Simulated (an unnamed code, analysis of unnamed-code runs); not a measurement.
Exciting C_Si-V_C (Si site 1) axial in SiC (P6_3mc). The cell holds 255 atoms: 127 Si and 128 C. Cell: a = 12.377 Å, b = 12.377 Å, c = 20.258 Å, α = 90.0°, β = 90.0°, γ = 120.0°. It derives from SiC (space group P6_3mc). Nearest the centre at fractional (0.500, 0.500, 0.547): C164 at 1.40 Å, C88 at 2.17 Å, C168 at 2.17 Å, C104 at 2.17 Å, Si90 at 2.39 Å, Si170 at 2.41 Å, Si154 at 2.46 Å, C93 at 3.16 Å. The cell carries charge +1. The calculation used plane-wave PAW DFT, PBE; Delta-SCF with one electron moved between two levels, relaxation of all atoms (and 4 further levels or steps) in the unnamed code and analysis of the unnamed code runs 0.2.0, with cutoff 420 eV, 1×1×1 k-mesh, smearing width 0.01 eV, host energy dense -443.581 eV/atom, host miss at planned k 0.0320435 eV/atom, planned k 1x1x1 Gamma-centred, transition between two localised levels, KS gap 0.8687 eV, participation (6.20546, 12.3093), PAW set soft 2, cell from the host's, relaxed in a run of its own in one of its runs. The zero-phonon energy (PBE) is 0.84 eV and the vertical absorption is 1.07 eV. The vertical emission is 0.61 eV, the Stokes shift is 0.47 eV and the ΔQ is 0.84 amu½ Å. The Huang–Rhys factor on the line (ground state) is 4.5 and the phonon energy of the effective mode is 51 meV. The radiative lifetime is 24628 ns. It took 21 runs, 100 s in all on 1 × NVIDIA GB200 with 12 threads of Arm Neoverse V2, shared host (the runs of this entry). C_Si-V_C at charge +1 has its zero-phonon energy at 0.84 eV under PBE, with vertical energies of 1.07 eV up and 0.61 eV down. From the lower to the upper state's minimum the largest moves are 0.06 to 0.07 Å, by 2 Si and 1 C atoms, 1.3 to 2.4 Å from the defect's centre. The cell carries charge +1 in a uniform background. The run is spin-polarised, with a total moment of 1.00 μB a cell (absolute 1.13). One k-point samples the zone, so gaps and level spacings can miss the band edges. The program's warnings: band table not solved further, delta SCF followed ends kept and moment headroom below auto. What this leaves open: PBE makes the gap too small and tends to spread out bound carriers.

[Hosts, paths, dates, database ids (printed as entryN), source tags and the programs' standing remarks are cut or masked in the printed files.]
